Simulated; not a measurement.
# Optical response of RbS3Br (model structure)

Aim: the dielectric function of RbS3Br (model structure), and the optical constants that follow from it. The structure is a model built here, which may or may not match a known phase. It was built so: All Cl replaced by Br and O replaced by S in the R3m structure of RbClO3. The cell given below was relaxed beforehand with the program.

Main program and level: unnamed code; DFT, PBE, plane-wave PAW, default files, scalar-relativistic, independent-particle optical response without local fields.

## 1. The structure

Symmetry: R3m, No. 160, trigonal system. Conventional cell: a = 7.574 Å, b = 7.574 Å, c = 10.613 Å, α = 90.00°, β = 90.00°, γ = 120.00°. Nearest to Rb lie 1 Br at 3.35 Å and 9 S at 3.45 to 3.92 Å. Br has 3 S at 3.18 Å and 1 Rb at 3.35 Å nearest. Nearest to S lie 2 S at 2.13 Å and 3 Rb at 3.45 to 3.92 Å. All Cl replaced by Br and O replaced by S in the R3m structure of RbClO3. Farther neighbours and most contacts between anions are not listed.

Coordinates:

```cif
data_structure
_symmetry_space_group_name_H-M 'R3m:H'
_symmetry_Int_Tables_number 160
_cell_length_a 7.5744
_cell_length_b 7.5744
_cell_length_c 10.6134
_cell_angle_alpha 90.000
_cell_angle_beta 90.000
_cell_angle_gamma 120.000
_cell_volume 527.33
loop_
_atom_site_label
_atom_site_type_symbol
_atom_site_symmetry_multiplicity
_atom_site_Wyckoff_symbol
_atom_site_fract_x
_atom_site_fract_y
_atom_site_fract_z
_atom_site_occupancy
Rb1 Rb 3 a 0.33333 0.66667 0.71818 1
Br1 Br 3 a 0.33333 0.66667 0.03377 1
S1 S 9 b 0.52067 0.76034 0.41416 1
```

## 2. Ground state and bands

The self-consistent density comes first; it also tells whether there is a gap, which decides the occupations and the need for a Drude term.

This step: DFT, PBE, plane-wave PAW, default files, scalar-relativistic, ground state.

File input.yaml:

```yaml
crystal:
  lattice:
    - [3.7872179866, 2.186551324, 3.5377950238]
    - [-3.7872179866, 2.186551324, 3.5377950238]
    - [0.0, -4.3731026481, 3.5377950238]
  atoms:
    - { symbol: Rb, position: [0.0515165378, 0.0515165378, 0.0515165378] }
    - { symbol: Br, position: [0.3671061139, 0.3671061139, 0.3671061139] }
    - { symbol: S, position: [-0.0651683088, 0.6538228286, 0.6538228286] }
    - { symbol: S, position: [0.6538228286, 0.6538228286, -0.0651683088] }
    - { symbol: S, position: [0.6538228286, -0.0651683088, 0.6538228286] }
kpoints:
  mp_grid: { grid: [4, 4, 4] }
  band_path:
    path:
      - [[0.0, 0.0, 0.0], [0.5, 0.0, 0.0], [0.5, 0.42132785, -0.42132785]]
      - [[0.57867215, 0.5, 0.42132785], [0.5, 0.5, 0.5], [0.0, 0.0, 0.0], [0.46066393, 0.0, -0.46066393]]
      - [[0.53933607, 0.46066393, 0.0], [0.5, 0.5, 0.0], [0.53933607, 0.53933607, 0.42132785], [0.5, 0.5, 0.5]]
      - [[0.5, 0.0, 0.0], [0.57867215, 0.46066393, 0.46066393]]
    npoints: 7
scf:
  occupations: { method: fermi_dirac, width: 0.05 }
  n_extra_bands: 9
hamiltonian:
  xc: pbe
  pseudopotentials: { kind: paw }
output:
  forces: true
  stress: true
  populations: true
  write_bands: true
```

Command:

```bash
$ dft run input.yaml --threads 2 --pin off --max-ram 5120MiB --backend cpu --events-out ev --progress --plain --runs-dir out
```

Numbers of over 12 decimals in the logs are rounded to 6 here.

The log of the run:

```text
scf.n_extra_bands = 9 over 17 filled bands (N_el = 34.0): the run solves 26 bands
Engine: dft, aarch64-unknown-linux-gnu
Pseudopotentials: kind: paw
Pseudopotential: Rb, paw, valence charge 9, recommended cutoff 420 eV (normal), Rb.paw
Pseudopotential: Br, paw, valence charge 7, recommended cutoff 420 eV (normal), Br.paw
Pseudopotential: S, paw, valence charge 6, recommended cutoff 420 eV (normal), S.paw
Functional definition: PBE
  parameter kappa = 0.804
  parameter beta = 0.066725
  exchange = pbe_x(kappa = kappa, mu = beta*pi^2/3)
  correlation = pbe_c(beta = beta)
Crystal: 5 atoms, lattice volume = 175.778 Å³
Basis set: ecut = 420 eV, 3431 PW (Γ), exchange–correlation on 80×80×80 points (8 copies of the dense FFT grid, shifted against one another)
Bands: 26, of which v1, the nominal top of the filled ones, is band 17 counted from 1 (16 counted from 0)
Symmetry: 6 space group operations
Space group: R3m (ITA 160), of the structure as read, at distance tolerance 5.6e-5 Å
k-points: 13 of 64 (time reversal used)
Non-local potential: Rb, projectors of the file, l = 0: 3, l = 1: 2, l = 2: 2
Non-local potential: Br, projectors of the file, l = 0: 2, l = 1: 2, l = 2: 2
Non-local potential: S, projectors of the file, l = 0: 2, l = 1: 2, l = 2: 2
PAW form: soft (Blöchl's): semilocal exchange-correlation on the pseudo side does not see the compensation charge
PAW one-centre angular grid: Rb, 110 points (default); XC on 64 Gauss nodes
PAW one-centre angular grid: Br, 110 points (default); XC on 64 Gauss nodes
PAW one-centre angular grid: S, 110 points (default); XC on 64 Gauss nodes
Initial density: superposition of atomic densities (neutral atoms: chi_scale 0, normalization atom), corrected by the library's trained network
Initial wavefunctions: pseudopotential atomic-orbital guess
Functional: x = pbe(κ = 0.804, μ = 0.219515), c = pbe(β = 0.066725)
SCF iter   1: F=—  HF=-8758.257960 eV  |F-HF|=—  |Δ(HF+E_count)|=         —  Δρ=4.21e-3  dr2=3.20e-2  ethr=1.77e-3  ⟨swp⟩=6.8  Hψ=1925  notcnv=0  defer=6
preconditioner: auto → Resta (q_TF=auto, 2.075 Å⁻¹)  ε∞=3.0  [insulator: Δε(μ)=1.542 eV  Ē_g=10.858 eV  σ=0.050 eV  W_gap=1.00  n_scr=26 (ndim 8)  ℏωp=15.3 eV  f_vac=0.063  D(μ)=0.00/eV (n_scr^D=0)  ε∞_Penn≈3.0]
SCF iter   2: F=—  HF=-8758.249276 eV  |F-HF|=—  |Δ(HF+E_count)|=   8.68e-3  Δρ=1.95e-3  dr2=7.36e-3  ethr=9.42e-5  ⟨swp⟩=2.0  Hψ=548  notcnv=0  defer=21
SCF iter   3: F=—  HF=-8758.248367 eV  |F-HF|=—  |Δ(HF+E_count)|=   9.10e-4  Δρ=3.14e-4  dr2=2.00e-4  ethr=2.16e-5  ⟨swp⟩=2.0  Hψ=512  notcnv=0  defer=21
SCF iter   4: F=—  HF=-8758.248443 eV  |F-HF|=—  |Δ(HF+E_count)|=   7.66e-5  Δρ=1.07e-4  dr2=2.90e-5  ethr=5.89e-7  ⟨swp⟩=2.2  Hψ=496  notcnv=0  defer=21
SCF iter   5: F=—  HF=-8758.248522 eV  |F-HF|=—  |Δ(HF+E_count)|=   7.92e-5  Δρ=2.76e-5  dr2=1.53e-6  ethr=8.53e-8  ⟨swp⟩=2.0  Hψ=428  notcnv=0  defer=21
SCF iter   6: F=—  HF=-8758.248525 eV  |F-HF|=—  |Δ(HF+E_count)|=   2.34e-6  Δρ=6.64e-6  dr2=1.02e-7  ethr=4.49e-9  ⟨swp⟩=2.0  Hψ=486  notcnv=0  defer=21
SCF iter   7: F=-8758.248525 eV  HF=-8758.248525 eV  |F-HF|=2.97e-9  |Δ(HF+E_count)|=   1.06e-7  Δρ=1.68e-6  dr2=1.10e-8  ethr=2.94e-10  ⟨swp⟩=11.1  Hψ=1856  notcnv=0
SCF 1 converged in 7 iterations: F = -8758.248525 eV  dr2 = 1.10e-8
  greatest PAW one-centre occupation: 0.973 electrons in one spin orbital (limit 2), on the Rb atom at site 0 (counted from 0), in its partial waves of l = 0
NSCF: frozen V_eff on 67 k-points
SCF converged after 7 iterations
Free energy (F): -8758.248525 eV
Harris-Foulkes:  -8758.248525 eV  (|F-HF|=2.97e-9)
Internal energy: -8758.248525 eV  (E = F + TS)
E sigma→0 (E₀):  -8758.248525 eV
Entropy (-TS):   -0.000000 eV (-0.000 meV/atom)
Fermi energy:    2.639553 eV
--- Per-component energies (eV) ---
  E_band       = -193.200716
  E_kinetic    = 640.808587
  E_local      = -1443.075207  (includes V_loc(G=0)·N_el)
  E_nonlocal   = 330.409611
  E_hartree    = 420.412921
  E_xc         = -683.585114
  E_vxc        = -498.766180  (∫ρ·V_xc dr)
  E_paw        = -6665.249622  (= ΣΔE_a)
  E_vpaw       = -63.404887  (= ΣTr[D̂ρ^β])
  E_aug_tail   = 0.000004  (compensation charges beyond the density's cutoff)
  E_ewald      = -1357.969704
  E_smearing   = -0.000000  (= −TS)
  E_closure    = 0.000000  (closes the sum)
  Σ components = -8758.248525   (vs F -8758.248525, Δ=0.00e0)
--- Forces (eV/Å), atoms counted from 1 ---
  atom   1  Rb     0.00000000    -0.00000000     0.00027715
  atom   2  Br     0.00000000    -0.00000000     0.00032276
  atom   3  S     -0.00119271    -0.00068861    -0.00018317
  atom   4  S     -0.00000000     0.00137722    -0.00018317
  atom   5  S      0.00119271    -0.00068861    -0.00018317
  max |Σ_I F_I| component: 5.04e-5 eV/Å
--- Stress (GPa, compression-positive) ---
        0.002729      -0.000000      -0.000000
       -0.000000       0.002729      -0.000000
       -0.000000      -0.000000       0.004134
  P = ⅓ Tr σ = 0.0032 GPa (0.032 kbar)
--- Band table (eV; the first three rows and the last of 13) ---
  k-point 0: bands = [... 13 lower, 0.9939, 1.0770, 1.3669, 1.3669, 3.4407, 4.8382, 4.8382, 5.9960, ... 5 higher]
  k-point 1: bands = [... 13 lower, 0.9655, 1.0768, 1.3771, 1.5813, 3.4352, 4.4608, 4.9000, 6.6584, ... 5 higher]
  k-point 2: bands = [... 13 lower, 0.9126, 1.1188, 1.3571, 1.7779, 3.4138, 4.2770, 4.9963, 7.1727, ... 5 higher]
  k-point 12: bands = [... 13 lower, 0.9911, 1.0014, 1.8716, 1.8716, 3.6824, 4.5208, 4.5208, 7.2435, ... 5 higher]
--- Löwdin populations: 5 sites ---
  site symbol       q [e]
     0     Rb      8.2420
     1     Br      7.5604
     2      S      5.9611
     3      S      5.9611
     4      S      5.9611
  spilling = 0.009246 (of n_electrons = 34.000000)
```

It took 13 s on 2 threads of Arm Neoverse V1, shared host; peak memory 0.45 GiB.

Reading the cycles: dr2 is the Hartree energy of the density residual (eV), the measure of convergence; HF is the Harris–Foulkes estimate of the energy, which meets the free energy F at convergence.

This step gave:

- free energy: -8758.2485 eV
- Fermi energy: 2.640 eV
- gap by band count: 1.542 eV
- electrons: 34
- symmetry operations: 6
- pressure: 0.003197 GPa
- volume: 175.8 Å³
- gap on the path: 1.542 eV
- least direct gap on the path: 1.636 eV

There is a gap, 1.54 eV on the path, so no carriers' term is needed. The cell is left with a pressure of 0.0 GPa after its relaxation.

Electronic bands along the path, in eV, zero at the Fermi level; v1 is the highest filled band, c1 the lowest empty one:

```
          point     v4     v3     v2     v1    c1    c2    c3    c4
              Γ  -1.65  -1.56  -1.27  -1.27  0.80  2.20  2.20  3.36
0.43 of the way  -1.66  -1.57  -1.26  -1.10  0.80  1.88  2.24  3.89
              L  -1.73  -1.52  -1.28  -0.86  0.77  1.64  2.36  4.53
0.43 of the way  -1.80  -1.48  -1.11  -0.86  0.88  1.88  2.34  4.92
             B1  -1.68  -1.61  -0.78  -0.78  1.02  1.87  1.96  4.72
      jump to B  -1.68  -1.61  -0.78  -0.78  1.02  1.87  1.96  4.72
0.43 of the way  -1.66  -1.63  -0.77  -0.77  1.03  1.88  1.91  4.65
              Z  -1.65  -1.64  -0.77  -0.77  1.04  1.88  1.88  4.60
0.43 of the way  -1.68  -1.57  -0.97  -0.97  0.95  2.00  2.00  4.15
              Γ  -1.65  -1.56  -1.27  -1.27  0.80  2.20  2.20  3.36
0.57 of the way  -1.72  -1.51  -1.12  -0.96  0.82  1.75  2.37  4.40
              X  -1.84  -1.51  -1.01  -0.81  0.91  1.98  2.34  4.90
      jump to Q  -1.84  -1.51  -1.01  -0.81  0.91  1.98  2.34  4.90
0.43 of the way  -1.84  -1.52  -1.01  -0.81  0.91  1.98  2.34  4.90
              F  -1.85  -1.52  -1.01  -0.81  0.91  1.98  2.35  4.90
0.43 of the way  -1.82  -1.54  -0.93  -0.80  0.94  1.92  2.23  4.91
             P1  -1.68  -1.61  -0.78  -0.78  1.02  1.87  1.94  4.70
0.43 of the way  -1.66  -1.63  -0.77  -0.77  1.04  1.88  1.90  4.64
              Z  -1.65  -1.64  -0.77  -0.77  1.04  1.88  1.88  4.60
      jump to L  -1.73  -1.52  -1.28  -0.86  0.77  1.64  2.36  4.53
0.43 of the way  -1.70  -1.56  -1.09  -0.83  0.85  1.76  2.24  4.62
              P  -1.68  -1.61  -0.78  -0.78  1.02  1.87  1.94  4.70
```

(Continued in part 2 of 3.)

[Logs are printed without paths, hosts, clocks, repeated set-up lines and the standing remarks that a program may print on its own settings, such as how far it seeks lower states.]

[Hosts, paths, dates, database ids (printed as entryN), source tags and the programs' standing remarks are cut or masked in the printed files.]
